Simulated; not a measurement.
## From contact to tunnelling in a linear W chain

How fast does the current decay across a gap in a linear W chain?

Calculated with an electronic-structure code; DFT PBE, plane waves, PAW; relaxation of a chain's period, in the first sound run; inputs show where later runs differ.

### 1. Set-up

The cell holds 1 atom: 1 W. Cell: a = 7.500 Å, b = 7.500 Å, c = 3.013 Å, α = 90.0°, β = 90.0°, γ = 90.0°. Vacuum lies along a and b. The structure's axis is c.

As a file:

```cif
data_structure
_symmetry_space_group_name_H-M 'P 1'
_symmetry_Int_Tables_number 1
_cell_length_a 7.5000
_cell_length_b 7.5000
_cell_length_c 3.0132
_cell_angle_alpha 90.000
_cell_angle_beta 90.000
_cell_angle_gamma 90.000
_cell_volume 169.49
loop_
_atom_site_label
_atom_site_type_symbol
_atom_site_fract_x
_atom_site_fract_y
_atom_site_fract_z
_atom_site_occupancy
W1 W 0.50000 0.50000 0.00000 1
```

### 2. The relaxed wire

Band widths follow the bond lengths, so the chain is relaxed first. The atoms and the third cell vector are free; the box across stays fixed as vacuum. Moments are seeded so that a magnetic state can form if it lies lower. A Fermi-Dirac smearing is set since the result may be a metal. The pressure printed is a third of the stress's trace over the whole box, vacuum included; only the stress along the axis is relaxed.

Contents of input.yaml:

```yaml
crystal:
  lattice:
    - [7.5, 0.0, 0.0]
    - [0.0, 7.5, 0.0]
    - [0.0, 0.0, 3.0132]
  atoms:
    - { symbol: W, position: [0.5, 0.5, 0.0], spin: 2.0 }
magnetization:
  spin_polarized: true
kpoints:
  mp_grid: { grid: [1, 1, 27] }
scf:
  occupations: { method: fermi_dirac, width: 0.05 }
hamiltonian:
  xc: pbe
relax:
  cell: { fix: [a, b, alpha, beta, gamma] }
  max_steps: 60
```

On the command line:

```sh
> dft run input.yaml --threads 4 --pin off --max-ram 8192MiB --backend cpu --events-out ev --progress --plain --runs-dir out
```

Numbers of over 12 decimals in the logs are rounded to 6 here.

The program printed:

```text
Engine: dft, aarch64-unknown-linux-gnu
Pseudopotentials: kind: paw
Pseudopotential: W, paw, valence charge 14, recommended cutoff 420 eV (normal), W.paw
Functional definition: PBE
  parameter kappa = 0.804
  parameter beta = 0.066725
  exchange = pbe_x(kappa = kappa, mu = beta*pi^2/3)
  correlation = pbe_c(beta = beta)
Crystal: 1 atoms, lattice volume = 169.493 Å³
Basis set: ecut = 420 eV, 3323 PW (Γ), exchange–correlation on 108×108×48 points (8 copies of the dense FFT grid, shifted against one another)
Bands: 12, of which v1, the nominal top of the filled ones, is band 7 counted from 1 (6 counted from 0)
Symmetry: 16 space group operations
Space group: P4/mmm (ITA 123), of the structure as read, at distance tolerance 5.5e-5 Å
Magnetic group: BNS 123.339 (UNI 999), of the structure as read, at distance tolerance 5.5e-5 Å
k-points: 14 of 27
Non-local potential: W, projectors of the file, l = 0: 3, l = 1: 2, l = 2: 2, l = 3: 1
PAW form: soft (Blöchl's): semilocal exchange-correlation on the pseudo side does not see the compensation charge
PAW one-centre angular grid: W, 590 points (default); XC on 64 Gauss nodes
Initial density: superposition of atomic densities (neutral atoms: chi_scale 0, normalization atom)
Starting moments: Σ|m| = 2 μB on 1 of 1 site
Initial wavefunctions: pseudopotential atomic-orbital guess
Functional: x = pbe(κ = 0.804, μ = 0.219515), c = pbe(β = 0.066725)
iter 1 solved again at ethr=2.50e-3 eV; its pass at ethr=3.10e-3 eV (dr2=3.50e-1 eV) is discarded
SCF iter   1: F=—  HF=-10377.407496 eV  |F-HF|=—  |Δ(HF+E_count)|=         —  Δρ=1.26e-2 (↑5.89e-3 ↓1.26e-2)  dr2=3.57e-1  dr2_m=1.05e-1  M=2.446 μB ∫|m|=2.446 μB  β_m=0.30  ethr=2.50e-3  ⟨swp⟩=1.0  Hψ=2381  notcnv=0
Mixer restart at iter 1: flushing history
preconditioner: auto → LDOS  [metal: Δε(μ)=0.050 eV  Ē_g=3.305 eV  σ=0.050 eV  W_gap=0.24  n_scr=12 (ndim 8)  ℏωp=7.0 eV  f_vac=0.606  D(μ)=5.45/eV (n_scr^D=42)]
spin=Collinear: LDOS preconditioning applied to the charge; magnetization (m = ρ↑ − ρ↓) channel mixes plain (no charge-response kernel on spin).
SCF iter   2: F=—  HF=-10377.445741 eV  |F-HF|=—  |Δ(HF+E_count)|=   3.82e-2  Δρ=9.43e-3 (↑6.07e-3 ↓9.43e-3)  dr2=1.58e-1  dr2_m=7.77e-2  M=2.594 μB ∫|m|=2.594 μB  β_m=0.64  ethr=2.50e-3  ⟨swp⟩=1.5  Hψ=370  notcnv=0
SCF iter   3: F=—  HF=-10377.892143 eV  |F-HF|=—  |Δ(HF+E_count)|=         —  Δρ=1.53e-2 (↑1.53e-2 ↓1.29e-2)  dr2=1.03e-1  dr2_m=2.78e-1  M=4.028 μB ∫|m|=4.028 μB  β_m=1.00  ethr=1.13e-3  ⟨swp⟩=3.0  Hψ=705  notcnv=0
Mixer restart at iter 3: flushing history
SCF iter   4: F=—  HF=-10377.936932 eV  |F-HF|=—  |Δ(HF+E_count)|=   4.48e-2  Δρ=2.97e-3 (↑2.97e-3 ↓2.20e-3)  dr2=2.26e-2  dr2_m=5.29e-3  M=4.263 μB ∫|m|=4.263 μB  β_m=0.64  ethr=3.57e-4  ⟨swp⟩=2.8  Hψ=809  notcnv=0  defer=8
SCF iter   5: F=—  HF=-10377.939987 eV  |F-HF|=—  |Δ(HF+E_count)|=   3.05e-3  Δρ=1.92e-3 (↑1.70e-3 ↓1.92e-3)  dr2=8.67e-4  dr2_m=4.78e-3  M=4.363 μB ∫|m|=4.363 μB  β_m=0.75  ethr=1.61e-4  ⟨swp⟩=2.4  Hψ=721  notcnv=0  defer=10
SCF iter   6: F=—  HF=-10377.944467 eV  |F-HF|=—  |Δ(HF+E_count)|=   4.48e-3  Δρ=8.91e-4 (↑8.17e-4 ↓8.91e-4)  dr2=1.35e-4  dr2_m=1.08e-3  M=4.403 μB ∫|m|=4.403 μB  β_m=0.88  ethr=6.19e-6  ⟨swp⟩=2.1  Hψ=623  notcnv=0  defer=11
SCF iter   7: F=—  HF=-10377.946323 eV  |F-HF|=—  |Δ(HF+E_count)|=   1.86e-3  Δρ=4.95e-4 (↑4.95e-4 ↓4.48e-4)  dr2=2.50e-5  dr2_m=3.40e-4  M=4.458 μB ∫|m|=4.458 μB  β_m=0.94  ethr=9.64e-7  ⟨swp⟩=2.4  Hψ=641  notcnv=0  defer=11
SCF iter   8: F=—  HF=-10377.946751 eV  |F-HF|=—  |Δ(HF+E_count)|=   4.28e-4  Δρ=3.87e-4 (↑3.87e-4 ↓3.44e-4)  dr2=2.39e-5  dr2_m=2.04e-4  M=4.501 μB ∫|m|=4.501 μB  β_m=0.55  ethr=1.79e-7  ⟨swp⟩=2.3  Hψ=621  notcnv=0  defer=11
SCF iter   9: F=-10377.947163 eV  HF=-10377.947152 eV  |F-HF|=1.10e-5  |Δ(HF+E_count)|=   4.02e-4  Δρ=1.37e-4 (↑1.37e-4 ↓1.13e-4)  dr2=1.58e-5  dr2_m=1.88e-5  M=4.587 μB ∫|m|=4.587 μB  β_m=0.85  ethr=1.71e-7  ⟨swp⟩=3.5  Hψ=777  notcnv=0  defer=11
SCF iter  10: F=-10377.947187 eV  HF=-10377.947178 eV  |F-HF|=8.94e-6  |Δ(HF+E_count)|=   2.58e-5  Δρ=4.91e-5 (↑4.91e-5 ↓4.72e-5)  dr2=7.49e-7  dr2_m=3.33e-6  M=4.596 μB ∫|m|=4.596 μB  β_m=0.92  ethr=1.13e-7  ⟨swp⟩=2.4  Hψ=612  notcnv=0  defer=11
SCF iter  11: F=-10377.947192 eV  HF=-10377.947192 eV  |F-HF|=1.70e-7  |Δ(HF+E_count)|=   1.39e-5  Δρ=3.27e-5 (↑3.27e-5 ↓2.74e-5)  dr2=1.43e-7  dr2_m=1.38e-6  M=4.609 μB ∫|m|=4.609 μB  β_m=0.96  ethr=5.35e-9  ⟨swp⟩=3.5  Hψ=718  notcnv=0  defer=11
SCF iter  12: F=-10377.947193 eV  HF=-10377.947193 eV  |F-HF|=2.48e-8  |Δ(HF+E_count)|=   9.46e-7  Δρ=8.70e-6 (↑8.70e-6 ↓7.63e-6)  dr2=1.59e-8  dr2_m=1.01e-7  M=4.604 μB ∫|m|=4.604 μB  β_m=0.91  ethr=1.02e-9  ⟨swp⟩=3.4  Hψ=698  notcnv=0  defer=11
SCF iter  13: F=-10377.947193 eV  HF=-10377.947193 eV  |F-HF|=1.18e-9  |Δ(HF+E_count)|=   6.10e-8  Δρ=2.17e-6 (↑2.17e-6 ↓2.02e-6)  dr2=1.25e-9  dr2_m=6.61e-9  M=4.605 μB ∫|m|=4.605 μB  β_m=0.96  ethr=1.14e-10  ⟨swp⟩=2.3  Hψ=557  notcnv=0  defer=11
SCF iter  14: F=-10377.947193 eV  HF=-10377.947193 eV  |F-HF|=2.53e-10  |Δ(HF+E_count)|=   4.51e-9  Δρ=4.01e-7 (↑4.01e-7 ↓3.54e-7)  dr2=7.70e-11  dr2_m=2.05e-10  M=4.605 μB ∫|m|=4.605 μB  ethr=8.93e-12  ⟨swp⟩=1.1  Hψ=1012  notcnv=0
at 1 of the mixer's solves, the last at iteration 8, it left a direction of its history that read negative out of its fit and stepped the other way along it
SCF 1 converged in 14 iterations: F = -10377.947193 eV  dr2 = 7.70e-11
  greatest PAW one-centre occupation: 1.000 electrons in one spin orbital (limit 2), on the W atom at site 0 (counted from 0), in its partial waves of l = 0
relax step   1: F+E_penalty+E_count = -10377.94719322 eV  Δ(F+E_penalty+E_count) = +0.000e0 eV  max|allowed force component| = 0.000e0 eV/Å  Δτ_max = 0.0000 Å  P = -1.013 GPa  Ω = 169.493 Å³  fix = [a, b, alpha, beta, gamma]  reactions: a -0.145, b -0.145 GPa  (14 SCF iters, dr2 threshold 1.00e-7 eV, accepted)
Crystal: 1 atoms, lattice volume = 161.673 Å³
Basis set: ecut = 420 eV, 3145 PW (Γ), exchange–correlation on 108×108×48 points (8 copies of the dense FFT grid, shifted against one another)
Initial density: handed on by an earlier stage of this run
Starting moments: Σ|m| = 2 μB on 1 of 1 site; this step starts from the density that it was given
Initial wavefunctions: those handed on with the density
iter 1 solved again at ethr=5.91e-5 eV; its pass at ethr=3.10e-3 eV (dr2=8.27e-3 eV) is discarded
[...]
SCF iter  10: F=-10378.365919 eV  HF=-10378.365919 eV  |F-HF|=1.36e-10  |Δ(HF+E_count)|=   3.55e-8  Δρ=1.22e-6 (↑1.22e-6 ↓5.86e-7)  dr2=1.27e-9  dr2_m=9.09e-10  M=2.985 μB ∫|m|=2.985 μB  ethr=1.38e-10  ⟨swp⟩=2.1  Hψ=1074  notcnv=0
SCF 3 converged in 10 iterations: F = -10378.365919 eV  dr2 = 1.27e-9
relax step   3: F+E_penalty+E_count = -10378.36591854 eV  Δ(F+E_penalty+E_count) = -2.359e-1 eV  max|allowed force component| = 0.000e0 eV/Å  Δτ_max = 0.0000 Å  P = -1.788 GPa  Ω = 153.410 Å³  energy of the carried Pulay correction = +5.304e-4 eV  fix = [a, b, alpha, beta, gamma]  reactions: a -0.169, b -0.169 GPa  (10 SCF iters, dr2 threshold 1.00e-7 eV, accepted)
[...]
relax step   4: F+E_penalty+E_count = -10378.67958167 eV  Δ(F+E_penalty+E_count) = -3.137e-1 eV  max|allowed force component| = 0.000e0 eV/Å  Δτ_max = 0.0000 Å  P = -2.135 GPa  Ω = 145.147 Å³  energy of the carried Pulay correction = +8.392e-4 eV  fix = [a, b, alpha, beta, gamma]  reactions: a -0.220, b -0.220 GPa  (9 SCF iters, dr2 threshold 1.00e-7 eV, accepted)
[...]
relax step   5: F+E_penalty+E_count = -10378.96081455 eV  Δ(F+E_penalty+E_count) = -2.812e-1 eV  max|allowed force component| = 0.000e0 eV/Å  Δτ_max = 0.0000 Å  P = -2.225 GPa  Ω = 136.885 Å³  energy of the carried Pulay correction = +1.178e-3 eV  fix = [a, b, alpha, beta, gamma]  reactions: a -0.232, b -0.232 GPa  (30 SCF iters, dr2 threshold 1.00e-7 eV, accepted)
[...]
relax step   6: F+E_penalty+E_count = -10379.12413765 eV  Δ(F+E_penalty+E_count) = -1.633e-1 eV  max|allowed force component| = 0.000e0 eV/Å  Δτ_max = 0.0000 Å  P = -0.059 GPa  Ω = 128.622 Å³  energy of the carried Pulay correction = +1.551e-3 eV  fix = [a, b, alpha, beta, gamma]  reactions: a -0.231, b -0.231 GPa  (11 SCF iters, dr2 threshold 1.00e-7 eV, accepted)
[...]
relax step   7: F+E_penalty+E_count = -10379.12440007 eV  Δ(F+E_penalty+E_count) = -2.624e-4 eV  max|allowed force component| = 0.000e0 eV/Å  Δτ_max = 0.0000 Å  P = -0.166 GPa  Ω = 128.984 Å³  energy of the carried Pulay correction = +1.534e-3 eV  fix = [a, b, alpha, beta, gamma]  reactions: a -0.231, b -0.231 GPa  (11 SCF iters, dr2 threshold 1.00e-7 eV, accepted)
Basis set: ecut = 420 eV, 2511 PW (Γ), exchange–correlation on 108×108×32 points (8 copies of the dense FFT grid, shifted against one another)
Initial wavefunctions: pseudopotential atomic-orbital guess (no wavefunctions were taken with the density)
iter 1 solved again at ethr=1.04e-7 eV; its pass at ethr=3.10e-3 eV (dr2=1.46e-5 eV) is discarded
SCF iter   1: F=—  HF=-10379.123828 eV  |F-HF|=—  |Δ(HF+E_count)|=         —  Δρ=5.56e-5 (↑5.56e-5 ↓5.56e-5)  dr2=2.25e-6  dr2_m=6.46e-12  M=0.000 μB ∫|m|=0.000 μB  β_m=0.65  ethr=1.04e-7  ⟨swp⟩=3.6  Hψ=3086  notcnv=0
preconditioner: auto → LDOS  [metal: Δε(μ)=0.063 eV  Ē_g=5.235 eV  σ=0.050 eV  W_gap=0.30  n_scr=8 (ndim 8)  ℏωp=8.0 eV  f_vac=0.625  D(μ)=2.96/eV (n_scr^D=20)]
spin=Collinear: LDOS preconditioning applied to the charge; magnetization (m = ρ↑ − ρ↓) channel mixes plain (no charge-response kernel on spin).
SCF iter   2: F=—  HF=-10379.123827 eV  |F-HF|=—  |Δ(HF+E_count)|=   1.24e-6  Δρ=2.00e-5 (↑2.00e-5 ↓1.99e-5)  dr2=3.33e-7  dr2_m=2.86e-12  M=0.000 μB ∫|m|=0.000 μB  β_m=0.61  ethr=1.61e-8  ⟨swp⟩=2.0  Hψ=536  notcnv=0
SCF iter   3: F=—  HF=-10379.123828 eV  |F-HF|=—  |Δ(HF+E_count)|=   2.80e-7  Δρ=3.56e-6 (↑3.56e-6 ↓3.55e-6)  dr2=1.75e-8  dr2_m=8.83e-13  M=0.000 μB ∫|m|=0.000 μB  β_m=0.72  ethr=2.38e-9  ⟨swp⟩=2.6  Hψ=544  notcnv=0
SCF iter   4: F=—  HF=-10379.123828 eV  |F-HF|=—  |Δ(HF+E_count)|=   9.77e-8  Δρ=9.55e-7 (↑9.50e-7 ↓9.55e-7)  dr2=1.92e-9  dr2_m=2.98e-13  M=0.000 μB ∫|m|=0.000 μB  β_m=0.81  ethr=1.25e-10  ⟨swp⟩=2.0  Hψ=424  notcnv=0
SCF iter   5: F=—  HF=-10379.123828 eV  |F-HF|=—  |Δ(HF+E_count)|=   4.35e-9  Δρ=2.81e-7 (↑2.79e-7 ↓2.81e-7)  dr2=2.50e-10  dr2_m=8.55e-14  M=0.000 μB ∫|m|=0.000 μB  β_m=0.84  ethr=1.37e-11  ⟨swp⟩=2.1  Hψ=447  notcnv=0
SCF iter   6: F=—  HF=-10379.123828 eV  |F-HF|=—  |Δ(HF+E_count)|=   8.01e-9  Δρ=8.97e-8 (↑8.77e-8 ↓8.97e-8)  dr2=1.11e-11  dr2_m=3.47e-14  M=0.000 μB ∫|m|=0.000 μB  β_m=0.86  ethr=1.78e-12  ⟨swp⟩=2.0  Hψ=426  notcnv=0
SCF iter   7: F=-10379.123828 eV  HF=-10379.123828 eV  |F-HF|=7.28e-12  |Δ(HF+E_count)|=  8.37e-11  Δρ=2.50e-8 (↑2.48e-8 ↓2.50e-8)  dr2=6.55e-13  dr2_m=5.81e-15  M=0.000 μB ∫|m|=0.000 μB  ethr=1.00e-12  ⟨swp⟩=4.3  Hψ=1291  notcnv=0
the starting moments were not kept: the SCF closed with an absolute magnetisation of 1.5e-6 μB, where they sum to 2 μB in size (1 site). That is at most 0.1 of that sum. Measured as dr2_m measures the in/out step, that magnetisation stands 5.6e-13 eV from none, at or under the dr2_threshold of 1.0e-11 eV: it is no larger than a step whose dr2_m would equal this threshold.
SCF 8 converged in 7 iterations: F = -10379.123828 eV  dr2 = 6.55e-13
relax step   8: F+E_penalty+E_count = -10379.12382760 eV  Δ(F+E_penalty+E_count) = +5.725e-4 eV  max|allowed force component| = 0.000e0 eV/Å  Δτ_max = 0.0000 Å  P = -0.170 GPa  Ω = 128.984 Å³  fix = [a, b, alpha, beta, gamma]  reactions: a -0.234, b -0.234 GPa  stress off target by 4.33e-2 GPa on what of the cell is left free  SCF on the basis re-selected at this cell (its energy is not comparable with the rows above)  (7 SCF iters)
basis re-selected at this cell: Δ(F+E_penalty+E_count) = +5.725e-4 eV, ΔP = -0.004 GPa vs the last step (what re-selecting the basis moved, of the pressure what is left beyond the Pulay correction that the steps carried, after the strain that the cell walked since its last selection, with what the two solves' SCF thresholds leave and, on support functions, any second-order correction that the steps lacked; it is no measure of the basis error at this ecutwfc). The dense FFT grid was sized anew with the basis: this SCF ran on 54×54×16 points, the steps before it on 54×54×24, so part of this shift can come from that change (see relax.cell in the input reference). [rest of the remark cut]
SCF converged after 7 iterations
Magnetization: 0.0000 μB (7.0000 up, 7.0000 down)
Absolute magnetization: 0.0000 μB (∫|ρ↑−ρ↓|, with the PAW one-centre terms)
Spin contamination: 0.0000 ħ² per cell (⟨S²⟩ above its minimum at these occupations)
Per-site moments (μB) at R_I (Å): [(8.715323656059563e-7, 0.945882)]
Free energy (F): -10379.123828 eV
Harris-Foulkes:  -10379.123828 eV  (|F-HF|=7.28e-12)
Internal energy: -10379.100189 eV  (E = F + TS)
E sigma→0 (E₀):  -10379.112008 eV
Entropy (-TS):   -0.023638 eV (-23.638 meV/atom)
Fermi energy:    -1.338717 eV
--- Per-component energies (eV) ---
  E_band       = -403.685230
  E_kinetic    = 445.741417
  E_local      = -2919.809223  (includes V_loc(G=0)·N_el)
  E_nonlocal   = 6.672472
  E_hartree    = 1210.700818
  E_xc         = -261.468049
  E_vxc        = -231.490145  (∫ρ·V_xc dr)
  E_paw        = -8563.764541  (= ΣΔE_a)
  E_vpaw       = -126.201320  (= ΣTr[D̂ρ^β])
  E_aug_tail   = -0.000061  (compensation charges beyond the density's cutoff)
  E_ewald      = -297.173022
  E_smearing   = -0.023638  (= −TS)
  E_closure    = -0.000000  (closes the sum)
  Σ components = -10379.123828   (vs F -10379.123828, Δ=0.00e0)
--- Forces (eV/Å), atoms counted from 1 ---
  atom   1  W      0.00000000     0.00000000     0.00000000
  max |Σ_I F_I| component: 1.01e-28 eV/Å
--- Stress (GPa, compression-positive) ---
       -0.233798       0.000000       0.000000
        0.000000      -0.233798       0.000000
        0.000000       0.000000      -0.043330
  P = ⅓ Tr σ = -0.1703 GPa (-1.703 kbar)
--- Relaxed structure (7 steps of the walk, 7 accepted, 1 SCFs on fresh bases) ---
  F+E_penalty+E_count = -10379.12382760 eV   max|allowed force component| = 0.000e0 eV/Å   (the final SCF, on the basis selected at the relaxed cell)
  cell:  # Å, volume = 128.9839 Å³
    - [7.5, 0.0, 0.0]
    - [0.0, 7.5, 0.0]
    - [0.0, 0.0, 2.293047]
  atoms:
    - { symbol: W, position: [0.5, 0.5, 0.0] }
```

Wall time 13 s (4 threads of Arm Neoverse V1, shared host); peak memory 0.43 GiB.

The steps of the relaxation:

```csv
step,energy less that of the first step (eV),largest force component (eV/Å),pressure (GPa),volume (Å³)
1,0.0000,0.0000,-1.01,169.49
2,-0.1828,0.0000,-1.52,161.67
3,-0.4187,0.0000,-1.79,153.41
4,-0.7324,0.0000,-2.14,145.15
5,-1.0136,0.0000,-2.22,136.88
6,-1.1769,0.0000,-0.06,128.62
7,-1.1772,0.0000,-0.17,128.98
8*,-1.1766,0.0000,-0.17,128.98
```

Relaxation steps marked * repeat the geometry before them on a plane-wave basis chosen anew for their cell, so energy and pressure can jump there.

```csv
cell as run,before,after,change
c (Å),3.013,2.293,-23.9 %
```

The relaxed structure:

```xyz
1
Lattice="7.5000 0.0000 0.0000 0.0000 7.5000 0.0000 0.0000 0.0000 2.2930" Properties=species:S:1:pos:R:3
W     3.7500    3.7500    0.0000
```

This step gave:

- energy at zero smearing: -10379.1120 eV
- cell length along the wire: 2.293 Å

The cell's length comes to 2.293 Å with no moment. That is -24 % against the start, more than a small adjustment.

The cell shrank by 23.9 % in its periodic edges.

(Part 1 of 4 ends here.)

[Logs are printed without paths, hosts, clocks, repeated set-up lines and the standing remarks that a program may print on its own settings, such as how far it seeks lower states.]

[Hosts, paths, dates, database ids (printed as entryN), source tags and the programs' standing remarks are cut or masked in the printed files.]
